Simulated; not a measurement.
# ZrC/GaN/ZrN: conductance against the thickness of the layer, part 2 of 3

How fast does the current through ZrC/GaN/ZrN fall with each added layer? The lower electrode is ZrC rock salt(111), the upper one ZrN rock salt(111); the barrier is GaN wurtzite(0001) (whole bilayers). In the first transport cell, after relaxation, the nearest pair of electrode and barrier is Zr–N at 2.65 Å, at a slant, at the lower face and Zr–N at 2.97 Å, along the normal, at the upper one. All share a net of side 3.33 Å, which strains the lower electrode by +0.0 %, the upper one by +2.4 % and the barrier by +3.4 %, against typed lattice constants near PBE's. The first steps treat the bulk electrodes alone.

PBE DFT, plane waves, PAW files (the session's first sound run).

So far. Step 4 (Relaxing the interfaces): The largest force component on a free atom ends at 0.031 eV/Å. The work functions of the outer faces are 6.30 and 5.37 eV.

## 5. The open system: T(E)

This step: PBE DFT, plane waves, PAW files; ballistic transmission by layer matching between semi-infinite leads.

System of this step: ZrC/GaN/ZrN. The cell holds 38 atoms: 16 Zr, 7 C, 11 N and 4 Ga. Its edges and angles: a = 3.330 Å, b = 3.330 Å, c = 63.362 Å, α = 90.0°, β = 90.0°, γ = 120.0°. Regions: left electrode, 15 atoms (8 Zr and 7 C); barrier, 8 atoms (4 N and 4 Ga); right electrode, 15 atoms (8 Zr and 7 N). Vacuum lies along c.

The relaxed core is set between ideal electrode layers (this cell holds 8 atomic planes between the electrodes; where that differs from the relaxed slab, whole periods were copied in or cut out without a new relaxation), which the solver continues as semi-infinite leads. A wide energy window on a coarse mesh (12×12) shows where the Fermi level lies against the barrier's bands; the projected density of states shows how far the metals' states reach in.

input.yaml reads:

```yaml
crystal:
  lattice:
    - [3.33, 0.0, 0.0]
    - [-1.665, 2.8838645946, 0.0]
    - [0.0, 0.0, 63.3616463489]
  atoms:
    - { symbol: Zr, position: [0.33333333, 0.66666667, 0.1104769273] }
    - { symbol: C, position: [0.66666667, 0.33333333, 0.1319302483] }
    - { symbol: Zr, position: [0.0, 0.0, 0.1533835692] }
    - { symbol: C, position: [0.33333333, 0.66666667, 0.1748368902] }
    - { symbol: Zr, position: [0.66666667, 0.33333333, 0.1962902111] }
    - { symbol: C, position: [0.0, 0.0, 0.2177435321] }
    - { symbol: Zr, position: [0.33333333, 0.66666667, 0.239196853] }
    - { symbol: C, position: [0.66666667, 0.33333333, 0.2606501739] }
    - { symbol: Zr, position: [0.0, 0.0, 0.2821034949] }
    - { symbol: C, position: [0.33333333, 0.66666667, 0.3035568158] }
    - { symbol: Zr, position: [0.66666667, 0.33333333, 0.3250101368] }
    - { symbol: C, position: [0.0, 0.0, 0.3464634577] }
    - { symbol: Zr, position: [0.33333333, 0.66666667, 0.3679167786] }
    - { symbol: C, position: [0.66666667, 0.33333333, 0.3893700996] }
    - { symbol: Zr, position: [0.0, 0.0, 0.405247467] }
    - { symbol: "N", position: [0.33333333, 0.66666667, 0.433920807] }
    - { symbol: Ga, position: [0.66666667, 0.33333333, 0.4456132029] }
    - { symbol: "N", position: [0.66666667, 0.33333333, 0.476343432] }
    - { symbol: Ga, position: [0.33333333, 0.66666667, 0.4864534342] }
    - { symbol: "N", position: [0.33333333, 0.66666667, 0.5172478528] }
    - { symbol: Ga, position: [0.66666667, 0.33333333, 0.5273835813] }
    - { symbol: "N", position: [0.66666667, 0.33333333, 0.5581391951] }
    - { symbol: Ga, position: [0.33333333, 0.66666667, 0.5690774415] }
    - { symbol: Zr, position: [0.66666667, 0.33333333, 0.6049914626] }
    - { symbol: "N", position: [0.0, 0.0, 0.6226410206] }
    - { symbol: Zr, position: [0.33333333, 0.66666667, 0.6431704092] }
    - { symbol: "N", position: [0.66666667, 0.33333333, 0.6636997978] }
    - { symbol: Zr, position: [0.0, 0.0, 0.6842291864] }
    - { symbol: "N", position: [0.33333333, 0.66666667, 0.7047585751] }
    - { symbol: Zr, position: [0.66666667, 0.33333333, 0.7252879637] }
    - { symbol: "N", position: [0.0, 0.0, 0.7458173523] }
    - { symbol: Zr, position: [0.33333333, 0.66666667, 0.7663467409] }
    - { symbol: "N", position: [0.66666667, 0.33333333, 0.7868761295] }
    - { symbol: Zr, position: [0.0, 0.0, 0.8074055182] }
    - { symbol: "N", position: [0.33333333, 0.66666667, 0.8279349068] }
    - { symbol: Zr, position: [0.66666667, 0.33333333, 0.8484642954] }
    - { symbol: "N", position: [0.0, 0.0, 0.868993684] }
    - { symbol: Zr, position: [0.33333333, 0.66666667, 0.8895230727] }
kpoints:
  mp_grid: { grid: [12, 12, 1] }
scf:
  occupations: { method: fermi_dirac, width: 0.1 }
  max_iter: 150
hamiltonian:
  xc: pbe
output:
  transmission:
    kmesh: [12, 12]
    e_range: [-2.5, 2.5]
    de: 0.1
    leads: [[6, 8], [30, 32]]
  dos: { projected: true, e_range: [-6, 5], de: 0.05 }
  write_potential: true
  write_density: true
  volumetric_format: npy
  elf: true
```

Started as:

```sh
$ dft run input.yaml --threads 4 --pin off --max-ram 10240MiB --backend cpu --events-out ev --progress --plain --runs-dir out
```

The job ended after 2.2 min (4 threads of Intel Xeon Platinum 8488C (Sapphire Rapids), shared host; peak memory 4.3 GiB).

Numbers from this step:

```
free energy                                         : -88091.3718 eV
Fermi energy                                        : 11.45 eV
level to which the leads are filled                 : 0 eV from the Fermi level
transmission at the Fermi level (a spin, zone mean) : 0.002508
channels of the lower lead                          : 0.3333
channels of the upper lead                          : 1.333
potential step in the lower lead                    : 12.2 meV
potential step in the upper lead                    : 30.2 meV
```

One spin. The transmission, zone mean by energy, zero at the Fermi level:

```tsv
energy (eV)	transmission, zone mean
-2.50	1.6e-4
-2.30	7.0e-5
-2.20	5.4e-5
-2.00	1.4e-4
-1.80	0.00494
-1.60	0.00106
-1.50	0.00165
-1.30	0.00104
-1.10	5.9e-5
-0.90	2.2e-5
-0.80	2.6e-4
-0.60	1.5e-4
-0.40	1.6e-4
-0.30	4.8e-4
-0.10	0.0205
0.00	0.00251
0.10	0.00230
0.30	0.00307
0.40	0.00444
0.60	0.0381
0.80	0.0280
0.90	0.0646
1.00	0.155
1.10	0.130
1.30	0.0725
1.50	0.0655
1.60	0.0716
1.80	0.0769
2.00	0.134
2.20	0.218
2.30	0.197
2.50	0.248
```

One spin. Open channels, zone mean against energy, zero at the Fermi level:

```tsv
energy (eV)	lower lead	upper lead
-2.50	1.42	0.194
-2.40	1.92	0.271
-2.20	2.17	0.312
-2.10	2.29	0.312
-2.00	1.94	0.396
-1.80	1.85	0.396
-1.70	1.69	0.521
-1.60	1.58	0.521
-1.40	1.42	0.729
-1.30	1.42	0.729
-1.10	1.08	0.729
-1.00	1.08	0.812
-0.90	0.917	0.812
-0.70	0.833	1.02
-0.60	0.833	1.10
-0.50	0.667	1.12
-0.30	0.542	1.33
-0.20	0.417	1.33
-0.10	0.292	1.28
0.00	0.333	1.33
0.10	0.25	1.38
0.20	0.458	1.5
0.30	0.542	1.42
0.50	0.542	1.62
0.60	0.542	1.83
0.70	0.542	1.67
0.90	0.792	1.83
1.00	0.771	1.71
1.10	0.938	1.71
1.30	0.958	1.83
1.40	1	1.92
1.60	1.12	1.76
1.70	1.21	1.93
1.80	1.21	2.01
2.00	1.29	2.31
2.10	1.29	2.56
2.20	1.33	2.47
2.40	1.46	2.64
2.50	1.46	2.97
```

Transmission over k1 and k2. At 0.0000 eV from the Fermi level; zeros and values more than six decades under the largest are shown at that floor.

log10 of the mean of each cell; the least values stand at a floor. Values, 12 rows by 12 columns:
```
-7.2 -4.1 -7.2 -7.2 -7.2 -7.2 -4.1 -7.2 -7.2 -7.2 -7.2 -7.2
-7.2 -7.2 -3.4 -7.2 -7.2 -7.2 -3.4 -7.2 -7.2 -7.2 -7.2 -7.2
-7.2 -7.2 -7.2 -3.5 -7.2 -7.2 -3.5 -7.2 -7.2 -7.2 -7.2 -7.2
-7.2 -7.2 -7.2 -7.2 -7.2 -7.2 -7.2 -7.2 -7.2 -7.2 -7.2 -7.2
-7.2 -7.2 -7.2 -7.2 -7.2 -1.2 -1.2 -7.2 -7.2 -7.2 -7.2 -7.2
-7.2 -4.1 -3.4 -3.5 -7.2 -1.2 -3.1 -1.2 -7.2 -3.5 -3.4 -4.1
-7.2 -7.2 -7.2 -7.2 -7.2 -7.2 -1.2 -1.2 -7.2 -7.2 -7.2 -7.2
-7.2 -7.2 -7.2 -7.2 -7.2 -7.2 -7.2 -7.2 -7.2 -7.2 -7.2 -7.2
-7.2 -7.2 -7.2 -7.2 -7.2 -7.2 -3.5 -7.2 -7.2 -3.5 -7.2 -7.2
-7.2 -7.2 -7.2 -7.2 -7.2 -7.2 -3.4 -7.2 -7.2 -7.2 -3.4 -7.2
-7.2 -7.2 -7.2 -7.2 -7.2 -7.2 -4.1 -7.2 -7.2 -7.2 -7.2 -4.1
-7.2 -7.2 -7.2 -7.2 -7.2 -7.2 -7.2 -7.2 -7.2 -7.2 -7.2 -7.2
```
Columns: k1 (b1) from -0.5 to 0.417; rows upwards: k2 (b2) from -0.5 to 0.417.

Open channels of the lower lead over k1 and k2. At 0.0000 eV from the Fermi level.

Ten even steps from '0' (0.00) to '9' (3.00):
```
060000600000
003000300000
000300300000
000000000000
000009900000
363309990336
000000990000
000000000000
000000300300
000000300030
000000600006
300000300000
```
Columns: k1 (b1) from -0.5 to 0.417; rows upwards: k2 (b2) from -0.5 to 0.417.

Open channels of the upper lead over k1 and k2. At 0.0000 eV from the Fermi level.

Ten even steps from '0' (0.00) to '9' (3.00):
```
333663333333
333363333303
663366336633
366636366633
333666666333
333336963333
333366666633
333666363666
633663366336
330333336333
333333336633
333633333633
```
Columns: k1 (b1) from -0.5 to 0.417; rows upwards: k2 (b2) from -0.5 to 0.417.

Projected DOS an atom over height of the atomic layer and energy from the Fermi level. Layers: Zr C Zr C Zr C Zr C Zr C Zr C Zr C Zr N Ga N Ga N Ga N Ga Zr N Zr N Zr N Zr N Zr N Zr N Zr N Zr; projections on atoms miss part of the total, and the computed bands can run out at the top of the range; a column is the mean of 3 neighbouring layers, the last of those left over.

Values in states/eV, 22 rows by 13 columns, each cell a mean:
```
0.93 0.35 0.46 0.40 0.51 0.29 0.38 0.58 0.79 1.17 0.74 1.37 1.10
0.71 0.28 0.36 0.28 0.54 0.37 0.32 0.56 0.53 0.81 0.49 0.80 0.81
0.59 0.30 0.43 0.28 0.39 0.21 0.16 0.43 0.41 0.69 0.46 0.67 0.94
0.46 0.25 0.32 0.22 0.58 0.28 0.09 0.40 0.28 0.67 0.37 0.58 0.89
0.25 0.17 0.21 0.16 0.55 0.23 0.07 0.48 0.27 0.49 0.32 0.48 0.57
0.27 0.14 0.18 0.18 0.48 0.11 0.04 0.34 0.28 0.51 0.33 0.49 0.56
1.16 0.21 0.14 0.21 0.32 0.06 0.02 0.28 0.26 0.41 0.26 0.35 1.00
1.14 0.31 0.23 0.33 0.44 0.07 0.02 0.22 0.22 0.39 0.26 0.33 0.93
0.15 0.14 0.14 0.13 0.06 0.00 0.01 0.20 0.17 0.32 0.21 0.34 0.96
0.22 0.40 0.36 0.37 0.13 0.01 0.02 0.30 0.19 0.18 0.15 0.25 0.56
0.34 0.56 0.61 0.47 0.18 0.02 0.06 0.54 0.23 0.21 0.16 0.25 0.28
0.61 0.98 0.92 0.90 0.29 0.02 0.05 0.91 0.19 0.12 0.08 0.16 0.11
1.08 2.16 2.01 2.03 0.55 0.06 0.08 0.23 0.10 0.12 0.10 0.14 0.08
1.35 1.12 0.95 1.36 0.60 0.28 0.23 0.31 0.04 0.07 0.04 0.05 0.02
0.93 0.45 0.41 0.49 1.89 0.71 0.43 0.44 0.05 0.08 0.11 0.06 0.03
0.56 0.49 0.49 0.47 0.69 0.60 0.69 0.50 0.20 0.26 0.45 0.22 0.15
0.53 0.45 0.48 0.46 0.54 0.79 0.69 0.48 0.46 0.51 0.64 0.51 0.43
0.45 0.35 0.34 0.30 0.67 0.98 0.59 0.51 0.85 0.65 0.79 0.71 0.94
0.22 0.19 0.17 0.21 0.54 0.79 0.42 0.52 1.81 1.54 2.00 1.38 1.74
0.07 0.09 0.07 0.12 0.40 0.66 0.37 0.49 1.49 1.29 1.51 1.34 1.28
0.00 0.00 0.01 0.03 0.13 0.50 0.26 0.40 1.31 0.70 0.89 0.74 0.73
0.00 0.00 0.00 0.00 0.11 0.70 0.41 0.32 0.65 0.60 0.65 0.58 0.56
```
Columns: height of the atomic layer (Å) from 8.36 to 55.7 (not evenly spaced); rows upwards: energy from the Fermi level (eV) from -6 to 2.75.

ELF in the ca plane at fractional y = 0.333, with atoms of C and Zr and Ga and N within 0.2 Å of it. It is the smooth field of the valence electrons, not physical close to the nuclei.

Ten even steps from '0' (0.05) to '9' (0.80), each cell a mean:
```
14422674234310259974100232222368985101222212
12127989412212598798521121001499897200110013
21039628611223794179731120000496288300110004
22128859611212696489731121001497598300110013
13315897323211379986310222112379996201221113
14642232256311136742100344321146653112443211
25875113687323212212311466521002221124676310
25886214787323311113421467530001111124676410
25763111476311114422210355421023432113564210
```
Columns run along c (16.0 Å, from fractional 0.29 to 0.55 of the cell), rows up along a (3.3 Å). Atoms in or near the plane, at fractional coordinates: Zr at (0.33, 0.67), C at (0.39, 0.67), Ga at (0.45, 0.67), N at (0.48, 0.67), Ga at (0.53, 0.67).

Electrostatic potential energy in the ca plane at fractional y = 0.333, with atoms of C and Zr and Ga and N within 0.2 Å of it. With pseudopotentials it is smooth inside the atoms' cores, unlike the true potential.

Values in eV, 5 rows by 16 columns, each cell a mean:
```
 12  -4 -23   9  11   7  -3   9  10  -5   1  -1   7  12  -3  -1
 12 -20 -45   4  13  -1 -36  11   8 -11  -7 -33  -4  10 -10  -8
 12  -5 -24   8  11   7  -4   9  10  -6   0  -3   7  11  -3  -1
  9  11   9  11   4   4   7   1  10  10  11  10   5  12  11  11
  9  11   9  11   4   4   6   0  10  10  11  10   5  12  11  12
```
Columns run along c (16.0 Å, from fractional 0.29 to 0.55 of the cell; values clipped at the 3rd and 97th percentile), rows up along a (3.3 Å). Atoms in or near the plane, at fractional coordinates: Zr at (0.33, 0.67), C at (0.39, 0.67), Ga at (0.45, 0.67), N at (0.48, 0.67), Ga at (0.53, 0.67).

Valence density in the ca plane at fractional y = 0.333, with atoms of C and Zr and Ga and N within 0.2 Å of it. It is the smooth field of the valence electrons, not physical close to the nuclei.

Ten steps, logarithmic in the rise over the least value, from '0' (0.0 e/Å³) to '9' (3.9 e/Å³), each cell a mean:
```
00000000000000112234456654443344577754443344
00000000000000112233467775433334799974333345
00000000000000112233568876433335899985333346
00000000000000112233567876433334899984333346
00000000000000112234456765433334689864333345
00000000000000112344445544444444456544444444
00000000000000112455544444555555443445555554
00000000000000112456543334665555433345555654
00000000000000112345544444554454444444544554
```
Columns run along c (16.0 Å, from fractional 0.00 to 0.25 of the cell), rows up along a (3.3 Å). Atoms in or near the plane, at fractional coordinates: C at (0.13, 0.67), Zr at (0.20, 0.67).

At the Fermi level the transmission is 0.0025, as a zone mean for one spin on this coarse mesh. At the Fermi level the layers of this cell's barrier hold from 0.011 to 0.19 states an eV and atom. In the worse lead the potential repeats within 30 meV, which the program flags as too much for a lead, so G carries that doubt.

## 6. Conductance, atomic planes in the barrier 4, gap between the electrodes 7.47 Å

System of this step: ZrC/GaN/ZrN. The cell holds 34 atoms: 16 Zr, 7 C, 9 N and 2 Ga. Its edges and angles: a = 3.330 Å, b = 3.330 Å, c = 58.179 Å, α = 90.0°, β = 90.0°, γ = 120.0°. Regions: left electrode, 15 atoms (8 Zr and 7 C); barrier, 4 atoms (2 N and 2 Ga); right electrode, 15 atoms (8 Zr and 7 N). Vacuum lies along c.

The conductance needs T(E) within ten thermal energies of the Fermi level, on steps under 1.5 kT, and a finer mesh (30×30), since the current can rest on few wavevectors.

input.yaml reads:

```yaml
crystal:
  lattice:
    - [3.33, 0.0, 0.0]
    - [-1.665, 2.8838645946, 0.0]
    - [0.0, 0.0, 58.1789321337]
  atoms:
    - { symbol: Zr, position: [0.33333333, 0.66666667, 0.1203184683] }
    - { symbol: C, position: [0.66666667, 0.33333333, 0.1436829008] }
    - { symbol: Zr, position: [0.0, 0.0, 0.1670473333] }
    - { symbol: C, position: [0.33333333, 0.66666667, 0.1904117659] }
    - { symbol: Zr, position: [0.66666667, 0.33333333, 0.2137761984] }
    - { symbol: C, position: [0.0, 0.0, 0.2371406309] }
    - { symbol: Zr, position: [0.33333333, 0.66666667, 0.2605050635] }
    - { symbol: C, position: [0.66666667, 0.33333333, 0.283869496] }
    - { symbol: Zr, position: [0.0, 0.0, 0.3072339285] }
    - { symbol: C, position: [0.33333333, 0.66666667, 0.330598361] }
    - { symbol: Zr, position: [0.66666667, 0.33333333, 0.3539627936] }
    - { symbol: C, position: [0.0, 0.0, 0.3773272261] }
    - { symbol: Zr, position: [0.33333333, 0.66666667, 0.4006916586] }
    - { symbol: C, position: [0.66666667, 0.33333333, 0.4240560912] }
    - { symbol: Zr, position: [0.0, 0.0, 0.4413478513] }
    - { symbol: "N", position: [0.33333333, 0.66666667, 0.4725754789] }
    - { symbol: Ga, position: [0.66666667, 0.33333333, 0.4853094606] }
    - { symbol: "N", position: [0.66666667, 0.33333333, 0.5187772097] }
    - { symbol: Ga, position: [0.33333333, 0.66666667, 0.5306898605] }
    - { symbol: Zr, position: [0.66666667, 0.33333333, 0.5698031859] }
    - { symbol: "N", position: [0.0, 0.0, 0.5890250074] }
    - { symbol: Zr, position: [0.33333333, 0.66666667, 0.6113832016] }
    - { symbol: "N", position: [0.66666667, 0.33333333, 0.6337413958] }
    - { symbol: Zr, position: [0.0, 0.0, 0.65609959] }
    - { symbol: "N", position: [0.33333333, 0.66666667, 0.6784577841] }
    - { symbol: Zr, position: [0.66666667, 0.33333333, 0.7008159783] }
    - { symbol: "N", position: [0.0, 0.0, 0.7231741725] }
    - { symbol: Zr, position: [0.33333333, 0.66666667, 0.7455323667] }
    - { symbol: "N", position: [0.66666667, 0.33333333, 0.7678905608] }
    - { symbol: Zr, position: [0.0, 0.0, 0.790248755] }
    - { symbol: "N", position: [0.33333333, 0.66666667, 0.8126069492] }
    - { symbol: Zr, position: [0.66666667, 0.33333333, 0.8349651434] }
    - { symbol: "N", position: [0.0, 0.0, 0.8573233376] }
    - { symbol: Zr, position: [0.33333333, 0.66666667, 0.8796815317] }
kpoints:
  mp_grid: { grid: [12, 12, 1] }
scf:
  occupations: { method: fermi_dirac, width: 0.1 }
  max_iter: 150
hamiltonian:
  xc: pbe
output:
  transmission:
    kmesh: [30, 30]
    e_range: [-0.26, 0.27]
    de: 0.0375
    leads: [[6, 8], [26, 28]]
```

It took 2 min on 4 threads; peak memory 3.1 GiB; 7.3 min of CPU time.

This step gave:

| Item | Value |
| --- | --- |
| free energy | -79755.7270 eV |
| Fermi energy | 11.53 eV |
| transmission at the Fermi level (a spin, zone mean) | 0.008711 |
| channels of the lower lead | 0.2733 |
| channels of the upper lead | 1.373 |
| potential step in the lower lead | 14 meV |
| ballistic conductance of the lower lead | 2.34e14 S/m² |
| potential step in the upper lead | 25.3 meV |
| ballistic conductance of the upper lead | 1.11e15 S/m² |
| junction conductance | 8.75e12 S/m² |
| error estimates by source, in the log's order | 12.6, 29.1, 21, 61, 87.3 % |
| resistance-area product beyond the leads | 0.1116 Ω um² |

One spin. Transmission, zone mean against energy, zero at the Fermi level:

```tsv
energy (eV)	transmission, zone mean
-0.260	1.0e-3
-0.223	0.00100
-0.185	0.00129
-0.147	0.00169
-0.110	0.00227
-0.072	0.00326
-0.035	0.00500
0.003	0.00871
0.040	0.0174
0.077	0.0216
0.115	0.0247
0.152	0.0308
0.190	0.0325
0.228	0.0305
0.265	0.0226
```

One spin. Open channels, zone mean against energy, zero at the Fermi level:

```tsv
energy (eV)	lower lead	upper lead
-0.260	0.4	1.27
-0.223	0.353	1.26
-0.185	0.347	1.27
-0.147	0.32	1.29
-0.110	0.327	1.34
-0.072	0.32	1.35
-0.035	0.293	1.37
0.003	0.273	1.37
0.040	0.293	1.38
0.077	0.3	1.41
0.115	0.34	1.45
0.152	0.353	1.43
0.190	0.367	1.46
0.228	0.393	1.49
0.265	0.387	1.49
```

Transmission over k1 and k2. At 0.0025 eV from the Fermi level; zeros and values more than six decades under the largest are shown at that floor.

log10 of the mean of each cell; the least values stand at a floor. Values, 12 rows by 16 columns:
```
-4.6 -3.8 -4.2 -6.6 -6.6 -6.6 -6.6 -4.3 -3.7 -5.4 -6.6 -6.6 -6.6 -6.6 -6.6 -6.6
-6.6 -3.8 -3.5 -3.2 -6.6 -6.6 -6.6 -3.2 -3.3 -4.8 -6.6 -6.6 -6.6 -6.6 -6.6 -6.6
-6.6 -6.6 -3.4 -2.0 -1.7 -6.6 -6.6 -2.0 -1.7 -3.1 -6.6 -6.6 -6.6 -6.6 -6.6 -6.6
-6.6 -6.6 -6.6 -2.8 -1.9 -2.0 -6.6 -6.6 -1.6 -3.4 -6.6 -6.6 -6.6 -6.6 -6.6 -6.6
-6.6 -6.6 -6.6 -6.6 -6.6 -3.5 -1.3 -1.0 -1.2 -2.7 -6.6 -6.6 -6.6 -6.6 -6.6 -6.6
-4.6 -3.5 -3.2 -2.0 -1.6 -2.0 -1.1 -0.7 -0.8 -1.0 -2.1 -1.6 -1.7 -2.9 -3.3 -4.6
-5.3 -4.6 -4.1 -2.7 -2.1 -6.6 -2.3 -1.0 -0.7 -0.8 -1.7 -6.6 -2.1 -2.7 -4.0 -4.6
-6.6 -6.6 -6.6 -6.6 -6.6 -6.6 -6.6 -3.2 -1.5 -1.5 -2.3 -6.6 -6.6 -6.6 -6.6 -6.6
-6.6 -6.6 -6.6 -6.6 -6.6 -6.6 -6.6 -2.1 -1.5 -3.4 -6.6 -1.6 -1.8 -3.1 -6.6 -6.6
-6.6 -6.6 -6.6 -6.6 -6.6 -6.6 -6.6 -2.7 -2.0 -3.1 -6.6 -2.8 -2.1 -2.6 -4.3 -6.6
-6.6 -6.6 -6.6 -6.6 -6.6 -6.6 -6.6 -4.2 -3.3 -4.8 -6.6 -6.6 -6.6 -4.0 -3.3 -4.9
-5.3 -6.5 -6.6 -6.6 -6.6 -6.6 -6.6 -4.7 -4.6 -5.4 -6.6 -6.6 -6.6 -6.6 -5.5 -4.4
```
Columns: k1 (b1) from -0.5 to 0.467; rows upwards: k2 (b2) from -0.5 to 0.467.

G = 8.8e12 S/m² (1/G = 0.114 Ω µm²). The largest error estimate is 87 %, from the leads' distance from neutrality. In the worse lead the potential repeats within 25.3 meV, which the program flags as too much for a lead, so G carries that doubt. By hand, Landauer's formula with T at one energy: G = (e²/h) ΣT / A = 3.874e-5 S × 0.0174 / 9.603 Å² = 7.0e12 S/m², with T summed over both spins. The printed value averages T over the Fermi window and is 1.2 times this.

(Continued in part 3 of 3.)

[Logs are printed without paths, hosts, clocks, repeated set-up lines and the standing remarks that a program may print on its own settings, such as how far it seeks lower states.]

[Hosts, paths, dates, database ids (printed as entryN), source tags and the programs' standing remarks are cut or masked in the printed files.]
